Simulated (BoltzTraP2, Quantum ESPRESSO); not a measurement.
# CsH (invented, NiAs type): deformation potentials from strained cells

Wanted: volume and shear deformation potentials of CsH (invented, NiAs type), with elastic constants from the same runs. The cell was relaxed beforehand at this level; its volume lies 5.4 % over that of the starting entry.

Main program and level: Quantum ESPRESSO 7.5; DFT PBEsol, scalar-relativistic, plane waves, PseudoDojo norm-conserving pseudopotentials.

Most raw output is cut from this account.

**1. The structure**

It takes space group P6_3/mmc (No. 194, hexagonal). The conventional cell has a = 4.280 Å, b = 4.280 Å, c = 7.678 Å, α = 90.00°, β = 90.00°, γ = 120.00°. Cs has 6 H at 3.13 Å nearest. H has 6 Cs at 3.13 Å nearest. Farther neighbours are not listed.

**2. Ground state**

The self-consistent density of the unstrained cell, on which its band runs build.

Input file scf.in:

```
&control
   calculation = 'scf'
   prefix = 'x'
   outdir = './tmp'
   pseudo_dir = './pseudo'
   tprnfor = .true.
   tstress = .true.
/
&system
   ibrav = 0
   nat = 4
   ntyp = 2
   ecutwfc = 72.0
   occupations = 'fixed'
   nbnd = 12
/
&electrons
   conv_thr = 1.0d-12
   mixing_beta = 0.7
   electron_maxstep = 100
/
ATOMIC_SPECIES
 Cs    132.9055  Cs.upf
 H       1.0080  H.upf
CELL_PARAMETERS angstrom
     4.279858540    0.000000000    0.000000000
    -2.139929270    3.706466221    0.000000000
     0.000000000    0.000000000    7.678451730
ATOMIC_POSITIONS crystal
 Cs     0.000000000   0.000000000   0.000000000
 Cs     0.000000000   0.000000000   0.500000000
 H      0.333333333   0.666666667   0.250000000
 H      0.666666667   0.333333333   0.750000000
K_POINTS automatic
 6 6 4 0 0 0
```

Run with:

```console
$ OMP_NUM_THREADS=1 mpirun -n 4 pw.x -nk 4 -in scf.in > scf.out
```

It took 15 s on 4 MPI ranks of Arm Neoverse V2, shared host; peak memory 0.12 GiB; 58 s of CPU time.

This step gave:

- free energy: -1303.8138 eV
- energy per atom: -325.9535 eV
- volume per atom: 30.45 Å³
- pressure: 0.004667 GPa
- gap on the ground-state mesh: 2.000 eV

At this level the gap is 2.00 eV on the k-mesh of the self-consistent run, which can miss the band edges.

**3. Curvature at the band edges**

Central differences along 13 directions give the curvature at each extremum. Two step lengths are used, which the caption names.

Input file bands.in:

```
&control
  verbosity = 'high'
   calculation = 'bands'
   prefix = 'x'
   outdir = './tmp'
   pseudo_dir = './pseudo'
/
&system
  nbnd = 20
   ibrav = 0
   nat = 4
   ntyp = 2
   ecutwfc = 72.0
   occupations = 'fixed'
/
&electrons
  diago_full_acc = .true.
  diago_thr_init = 1.0d-9
   conv_thr = 1.0d-12
   mixing_beta = 0.7
   electron_maxstep = 100
/
ATOMIC_SPECIES
 Cs    132.9055  Cs.upf
 H       1.0080  H.upf
CELL_PARAMETERS angstrom
     4.279858540    0.000000000    0.000000000
    -2.139929270    3.706466221    0.000000000
     0.000000000    0.000000000    7.678451730
ATOMIC_POSITIONS crystal
 Cs     0.000000000   0.000000000   0.000000000
 Cs     0.000000000   0.000000000   0.500000000
 H      0.333333333   0.666666667   0.250000000
 H      0.666666667   0.333333333   0.750000000
K_POINTS crystal
 212
   0.000000000 -0.500000000  0.000000000 1
   0.027246426 -0.513623213  0.000000000 1
   0.000000000 -0.476403903  0.000000000 1
   0.000000000 -0.500000000  0.048882542 1
   0.019266132 -0.492948106  0.000000000 1
   0.019266132 -0.526318026  0.000000000 1
   0.019266132 -0.509633066  0.034565177 1
   0.019266132 -0.509633066 -0.034565177 1
      [... 204 more points cut here ...]
```

Run with:

```console
$ OMP_NUM_THREADS=1 mpirun -n 4 pw.x -nk 4 -in bands.in > bands.out
```

Run time: 2.7 min. Hardware: 4 MPI ranks; peak memory 0.09 GiB; 11 min of CPU time.

Numbers from this step:

| Property | Result |
| --- | --- |
| gap | 2.000 eV |
| least direct gap at the extrema | 2.000 eV |

Principal masses from central differences at 0.008 and 0.03 1/Å; none where several bands meet, where no mass tensor could be fitted or where the gap at the point is too small for a parabola; 0.04 and 0.08 1/Å away from Γ, where the plane-wave count jumps with k. Band extrema:

```
      band  point  k1    k2  k3  valleys in the zone  degeneracy  E - E_VBM (eV)  direct gap there (eV)  m1 (m_e)  m2 (m_e)  m3 (m_e)  DOS mass of one valley (m_e)  conductivity mass (m_e)  non-parabolicity (1/eV)
conduction      M   0  -0.5   0                    3           1               2                      2     0.377     0.518     0.663                         0.506                    0.492                        -
conduction      Γ   0     0   0                    1           1           2.436                  2.577     0.354     0.437     0.437                         0.407                    0.405                        -
   valence      M   0  -0.5   0                    3           1               0                      2     0.487     0.623     0.883                         0.645                    0.626                        -
   valence      Γ   0     0   0                    1           1         -0.1414                  2.577     0.427     0.879     0.879                         0.691                     0.65                        -
```

The refined gap is 2.000 eV, within a few meV of the value on the ground-state mesh. Spin–orbit coupling is left out, and with these heavy atoms it can move the edges and change the masses.

**4. Ground state of the strained cell: uniform, +1 %**

Uniform scaling of the cell gives the volume potentials and the stiffness against it.

The cell differs from the one that the last finished run ended in (a 4.280 → 4.323 Å, b 4.280 → 4.323 Å, c 7.678 → 7.755 Å).

Changes to scf.in since step 2:

```diff
@@ -17,3 +17,3 @@
 &electrons
-   conv_thr = 1.0d-12
+   conv_thr = 1.0d-10
    mixing_beta = 0.7
@@ -25,5 +25,5 @@
 CELL_PARAMETERS angstrom
-     4.279858540    0.000000000    0.000000000
-    -2.139929270    3.706466221    0.000000000
-     0.000000000    0.000000000    7.678451730
+     4.322657126    0.000000000    0.000000000
+    -2.161328563    3.743530883    0.000000000
+     0.000000000    0.000000000    7.755236247
 ATOMIC_POSITIONS crystal
```

Run with:

```console
$ OMP_NUM_THREADS=1 mpirun -n 4 pw.x -nk 4 -in scf.in > scf.out
```

It took 14 s on 4 MPI ranks; peak memory 0.19 GiB; 55 s of CPU time.

The run ends at a pressure of -0.29 GPa.

**5. Strained cell: uniform, +1 %**

The levels at the band extrema in this cell.

Input file bands.in:

```
&control
  verbosity = 'high'
   calculation = 'bands'
   prefix = 'x'
   outdir = './tmp'
   pseudo_dir = './pseudo'
/
&system
  nbnd = 17
   ibrav = 0
   nat = 4
   ntyp = 2
   ecutwfc = 72.0
   occupations = 'fixed'
/
&electrons
  diago_full_acc = .true.
  diago_thr_init = 1.0d-9
   conv_thr = 1.0d-10
   mixing_beta = 0.7
   electron_maxstep = 100
/
ATOMIC_SPECIES
 Cs    132.9055  Cs.upf
 H       1.0080  H.upf
CELL_PARAMETERS angstrom
     4.322657126    0.000000000    0.000000000
    -2.161328563    3.743530883    0.000000000
     0.000000000    0.000000000    7.755236247
ATOMIC_POSITIONS crystal
 Cs     0.000000000   0.000000000   0.000000000
 Cs     0.000000000   0.000000000   0.500000000
 H      0.333333333   0.666666667   0.250000000
 H      0.666666667   0.333333333   0.750000000
K_POINTS crystal
 7
   0.500000000  0.500000000  0.000000000 1
   0.000000000  0.500000000  0.000000000 1
   0.500000000  0.000000000  0.000000000 1
   0.000000000  0.000000000  0.000000000 1
   0.500000000  0.500000000  0.000000000 1
   0.000000000  0.500000000  0.000000000 1
   0.500000000  0.000000000  0.000000000 1
```

Run with:

```console
$ OMP_NUM_THREADS=1 mpirun -n 4 pw.x -nk 4 -in bands.in > bands.out
```

Run time: 5.3 s. Hardware: 4 MPI ranks; peak memory 0.19 GiB; 21 s of CPU time.

From the highest filled level of the list; bands 1 to 10 are filled. Levels at the listed points:

```
 k1   k2  k3  band 8 (eV)  band 9 (eV)  band 10 (eV)  band 11 (eV)  band 12 (eV)  band 13 (eV)
0.5  0.5   0       -7.642       -1.261             0         2.057         3.437         3.853
  0  0.5   0       -7.642       -1.261             0         2.057         3.437         3.853
0.5    0   0       -7.642       -1.261             0         2.057         3.437         3.853
  0    0   0       -7.743       -1.828       -0.1391         2.433         3.464         4.869
0.5  0.5   0       -7.642       -1.261             0         2.057         3.437         3.853
  0  0.5   0       -7.642       -1.261             0         2.057         3.437         3.853
0.5    0   0       -7.642       -1.261             0         2.057         3.437         3.853
```

**6. Ground state of the strained cell: uniform, -1 %**

The opposite sign, so that central differences cancel the even orders.

The cell differs from the one that the last finished run ended in (a 4.323 → 4.237 Å, b 4.323 → 4.237 Å, c 7.755 → 7.602 Å).

Changes to scf.in since step 4:

```diff
@@ -25,5 +25,5 @@
 CELL_PARAMETERS angstrom
-     4.322657126    0.000000000    0.000000000
-    -2.161328563    3.743530883    0.000000000
-     0.000000000    0.000000000    7.755236247
+     4.237059955    0.000000000    0.000000000
+    -2.118529978    3.669401558    0.000000000
+     0.000000000    0.000000000    7.601667213
 ATOMIC_POSITIONS crystal
```

Run with:

```console
$ OMP_NUM_THREADS=1 mpirun -n 4 pw.x -nk 4 -in scf.in > scf.out
```

Run time: 13 s. Hardware: 4 MPI ranks; peak memory 0.19 GiB.

The run ends at a pressure of 0.34 GPa.

**7. Strained cell: uniform, -1 %**

Changes to bands.in since step 5:

```diff
@@ -26,5 +26,5 @@
 CELL_PARAMETERS angstrom
-     4.322657126    0.000000000    0.000000000
-    -2.161328563    3.743530883    0.000000000
-     0.000000000    0.000000000    7.755236247
+     4.237059955    0.000000000    0.000000000
+    -2.118529978    3.669401558    0.000000000
+     0.000000000    0.000000000    7.601667213
 ATOMIC_POSITIONS crystal
```

Run with:

```console
$ OMP_NUM_THREADS=1 mpirun -n 4 pw.x -nk 4 -in bands.in > bands.out
```

Wall time 4.8 s (4 MPI ranks); peak memory 0.19 GiB; 19 s of CPU time.

From the highest filled level of the list; bands 1 to 10 are filled. Levels at the listed points:

```
 k1   k2  k3  band 8 (eV)  band 9 (eV)  band 10 (eV)  band 11 (eV)  band 12 (eV)  band 13 (eV)
0.5  0.5   0       -7.556       -1.441             0         1.938         3.373         3.826
  0  0.5   0       -7.556       -1.441             0         1.938         3.373         3.826
0.5    0   0       -7.556       -1.441             0         1.938         3.373         3.826
  0    0   0       -7.677       -1.954       -0.1437         2.438         3.375         4.851
0.5  0.5   0       -7.556       -1.441             0         1.938         3.373         3.826
  0  0.5   0       -7.556       -1.441             0         1.938         3.373         3.826
0.5    0   0       -7.556       -1.441             0         1.938         3.373         3.826
```

**8. Ground state of the strained cell: along x, +1 %**

A stretch along x gives the potentials and stresses for that axis.

The cell differs from the one that the last finished run ended in (a 4.237 → 4.323 Å, b 4.237 → 4.291 Å, c 7.602 → 7.678 Å, γ 120.0 → 120.2°).

Input file relax.in:

```
&control
   calculation = 'relax'
   prefix = 'x'
   outdir = './tmp'
   pseudo_dir = './pseudo'
   tprnfor = .true.
   tstress = .true.
   forc_conv_thr = 2.0d-05
   etot_conv_thr = 1.0d-07
   nstep = 40
/
&system
   ibrav = 0
   nat = 4
   ntyp = 2
   ecutwfc = 72.0
   occupations = 'fixed'
   nbnd = 12
/
&electrons
   conv_thr = 1.0d-10
   mixing_beta = 0.7
   electron_maxstep = 100
/
&ions
/
ATOMIC_SPECIES
 Cs    132.9055  Cs.upf
 H       1.0080  H.upf
CELL_PARAMETERS angstrom
     4.322657126    0.000000000    0.000000000
    -2.161328563    3.706466221    0.000000000
     0.000000000    0.000000000    7.678451730
ATOMIC_POSITIONS crystal
 Cs     0.000000000   0.000000000   0.000000000
 Cs     0.000000000   0.000000000   0.500000000
 H      0.333333333   0.666666667   0.250000000
 H      0.666666667   0.333333333   0.750000000
K_POINTS automatic
 6 6 4 0 0 0
```

Run with:

```console
$ OMP_NUM_THREADS=1 mpirun -n 4 pw.x -nk 4 -in relax.in > relax.out
```

Run time: 1.8 min. Hardware: 4 MPI ranks; peak memory 0.19 GiB.

The steps of the relaxation:

```
step  energy less that of the first step (eV)  largest force (eV/Å)
   1                                   0.0000                0.0073
   2                                   0.0000                0.0072
   3                                   0.0000                0.0070
   4                                   0.0000                0.0068
   5                                   0.0000                0.0065
   6                                   0.0000                0.0060
   7                                   0.0000                0.0054
   8                                   0.0000                0.0043
   9                                  -0.0001                0.0028
  10                                  -0.0001                0.0005
  11                                  -0.0001                0.0000
```

The relaxed structure:

```
CELL_PARAMETERS angstrom
4.32266 0.00000 0.00000
-2.16133 3.70647 0.00000
0.00000 0.00000 7.67845
ATOMIC_POSITIONS crystal
Cs 0.00000 0.00000 0.00000
Cs 0.00000 0.00000 0.50000
H 0.33453 0.66907 0.25000
H 0.66547 0.33093 0.75000
```

First to last step the energy falls by 0.000 eV; the largest move, 0.009 Å, is that of H3 and 1 other atom alike.

**9. Strained cell: along x, +1 %**

Changes to bands.in since step 7:

```diff
@@ -26,5 +26,5 @@
 CELL_PARAMETERS angstrom
-     4.237059955    0.000000000    0.000000000
-    -2.118529978    3.669401558    0.000000000
-     0.000000000    0.000000000    7.601667213
+     4.322657126    0.000000000    0.000000000
+    -2.161328563    3.706466221    0.000000000
+     0.000000000    0.000000000    7.678451730
 ATOMIC_POSITIONS crystal
@@ -32,4 +32,4 @@
  Cs     0.000000000   0.000000000   0.500000000
- H      0.333333333   0.666666667   0.250000000
- H      0.666666667   0.333333333   0.750000000
+ H      0.334534359   0.669068718   0.250000000
+ H      0.665465641   0.330931282   0.750000000
 K_POINTS crystal
```

Run with:

```console
$ OMP_NUM_THREADS=1 mpirun -n 4 pw.x -nk 4 -in bands.in > bands.out
```

Run time: 5.6 s. Hardware: 4 MPI ranks; peak memory 0.19 GiB.

From the highest filled level of the list; bands 1 to 10 are filled. Levels at the listed points:

```
 k1   k2  k3  band 8 (eV)  band 9 (eV)  band 10 (eV)  band 11 (eV)  band 12 (eV)  band 13 (eV)
0.5  0.5   0       -7.606       -1.326       -0.0069         2.015         3.436         3.833
  0  0.5   0       -7.602       -1.321             0         2.013         3.422         3.844
0.5    0   0       -7.606       -1.326       -0.0069         2.015         3.436         3.833
  0    0   0        -7.71       -1.872       -0.1435         2.445         3.439         4.793
0.5  0.5   0       -7.606       -1.326       -0.0069         2.015         3.436         3.833
  0  0.5   0       -7.602       -1.321             0         2.013         3.422         3.844
0.5    0   0       -7.606       -1.326       -0.0069         2.015         3.436         3.833
```

**10. Ground state of the strained cell: along x, -1 %**

The same strain reversed: the difference of the two runs gives the linear term.

The cell differs from the one that the last finished run ended in (a 4.323 → 4.237 Å, b 4.291 → 4.269 Å, γ 120.2 → 119.8°).

Changes to relax.in since step 8:

```diff
@@ -30,4 +30,4 @@
 CELL_PARAMETERS angstrom
-     4.322657126    0.000000000    0.000000000
-    -2.161328563    3.706466221    0.000000000
+     4.237059955    0.000000000    0.000000000
+    -2.118529978    3.706466221    0.000000000
      0.000000000    0.000000000    7.678451730
```

Run with:

```console
$ OMP_NUM_THREADS=1 mpirun -n 4 pw.x -nk 4 -in relax.in > relax.out
```

The job ended after 1.8 min (4 MPI ranks; peak memory 0.19 GiB; 7 min of CPU time).

The steps of the relaxation:

```
step  energy less that of the first step (eV)  largest force (eV/Å)
   1                                   0.0000                0.0079
   2                                   0.0000                0.0078
   3                                   0.0000                0.0076
   4                                   0.0000                0.0074
   5                                   0.0000                0.0070
   6                                   0.0000                0.0065
   7                                   0.0000                0.0058
   8                                   0.0000                0.0046
   9                                  -0.0001                0.0029
  10                                  -0.0001                0.0002
  11                                  -0.0001                0.0000
```

Final coordinates:

```
Cs H
1.0
     4.23706    0.00000    0.00000
    -2.11853    3.70647    0.00000
     0.00000    0.00000    7.67845
Cs H
2 2
Direct
  0.00000 0.00000 0.00000
  0.00000 0.00000 0.50000
  0.33208 0.66417 0.25000
  0.66792 0.33583 0.75000
```

First to last step the energy falls by 0.000 eV; the largest move, 0.009 Å, is that of H4 and 1 other atom alike.

**11. Strained cell: along x, -1 %**

Changes to bands.in since step 9:

```diff
@@ -26,4 +26,4 @@
 CELL_PARAMETERS angstrom
-     4.322657126    0.000000000    0.000000000
-    -2.161328563    3.706466221    0.000000000
+     4.237059955    0.000000000    0.000000000
+    -2.118529978    3.706466221    0.000000000
      0.000000000    0.000000000    7.678451730
@@ -32,4 +32,4 @@
  Cs     0.000000000   0.000000000   0.500000000
- H      0.334534359   0.669068718   0.250000000
- H      0.665465641   0.330931282   0.750000000
+ H      0.332084818   0.664169637   0.250000000
+ H      0.667915182   0.335830363   0.750000000
 K_POINTS crystal
```

Run with:

```console
$ OMP_NUM_THREADS=1 mpirun -n 4 pw.x -nk 4 -in bands.in > bands.out
```

Elapsed: 4.9 s, on 4 MPI ranks; peak memory 0.19 GiB; 19 s of CPU time.

From the highest filled level of the list; bands 1 to 10 are filled. Levels at the listed points:

```
 k1   k2  k3  band 8 (eV)  band 9 (eV)  band 10 (eV)  band 11 (eV)  band 12 (eV)  band 13 (eV)
0.5  0.5   0       -7.598       -1.377             0         1.977          3.37         3.841
  0  0.5   0       -7.603       -1.382       -0.0065          1.98         3.385         3.828
0.5    0   0       -7.598       -1.377             0         1.977          3.37         3.841
  0    0   0       -7.716       -1.914       -0.1456          2.42         3.397         4.808
0.5  0.5   0       -7.598       -1.377             0         1.977          3.37         3.841
  0  0.5   0       -7.603       -1.382       -0.0065          1.98         3.385         3.828
0.5    0   0       -7.598       -1.377             0         1.977          3.37         3.841
```

**12. Ground state of the strained cell: along z, +1 %**

A stretch along z gives the potentials and stresses for that axis.

The cell differs from the one that the last finished run ended in (a 4.237 → 4.280 Å, b 4.269 → 4.280 Å, c 7.678 → 7.755 Å, γ 119.8 → 120.0°).

Changes to scf.in since step 6:

```diff
@@ -25,5 +25,5 @@
 CELL_PARAMETERS angstrom
-     4.237059955    0.000000000    0.000000000
-    -2.118529978    3.669401558    0.000000000
-     0.000000000    0.000000000    7.601667213
+     4.279858540    0.000000000    0.000000000
+    -2.139929270    3.706466221    0.000000000
+     0.000000000    0.000000000    7.755236247
 ATOMIC_POSITIONS crystal
```

Run with:

```console
$ OMP_NUM_THREADS=1 mpirun -n 4 pw.x -nk 4 -in scf.in > scf.out
```

The job ended after 13 s (4 MPI ranks; peak memory 0.19 GiB; 54 s of CPU time).

The run ends at a pressure of -0.12 GPa.

**13. Strained cell: along z, +1 %**

Changes to bands.in since step 11:

```diff
@@ -26,5 +26,5 @@
 CELL_PARAMETERS angstrom
-     4.237059955    0.000000000    0.000000000
-    -2.118529978    3.706466221    0.000000000
-     0.000000000    0.000000000    7.678451730
+     4.279858540    0.000000000    0.000000000
+    -2.139929270    3.706466221    0.000000000
+     0.000000000    0.000000000    7.755236247
 ATOMIC_POSITIONS crystal
@@ -32,4 +32,4 @@
  Cs     0.000000000   0.000000000   0.500000000
- H      0.332084818   0.664169637   0.250000000
- H      0.667915182   0.335830363   0.750000000
+ H      0.333333333   0.666666667   0.250000000
+ H      0.666666667   0.333333333   0.750000000
 K_POINTS crystal
```

Run with:

```console
$ OMP_NUM_THREADS=1 mpirun -n 4 pw.x -nk 4 -in bands.in > bands.out
```

Elapsed: 4.8 s, on 4 MPI ranks; peak memory 0.19 GiB.

From the highest filled level of the list; bands 1 to 10 are filled. Levels at the listed points:

```
 k1   k2  k3  band 8 (eV)  band 9 (eV)  band 10 (eV)  band 11 (eV)  band 12 (eV)  band 13 (eV)
0.5  0.5   0       -7.638       -1.315             0         2.019          3.38         3.852
  0  0.5   0       -7.638       -1.315             0         2.019          3.38         3.852
0.5    0   0       -7.638       -1.315             0         2.019          3.38         3.852
  0    0   0        -7.75       -1.872       -0.1442         2.406         3.421         4.884
0.5  0.5   0       -7.638       -1.315             0         2.019          3.38         3.852
  0  0.5   0       -7.638       -1.315             0         2.019          3.38         3.852
0.5    0   0       -7.638       -1.315             0         2.019          3.38         3.852
```

[end of part 1 of 2]

[Launcher and loader lines and one remark on files are left out of these logs.]

[Logs are printed without paths, hosts, clocks, repeated set-up lines and the standing remarks that a program may print on its own settings, such as how far it seeks lower states.]

[Hosts, paths, dates, database ids (printed as entryN), source tags and the programs' standing remarks are cut or masked in the printed files.]
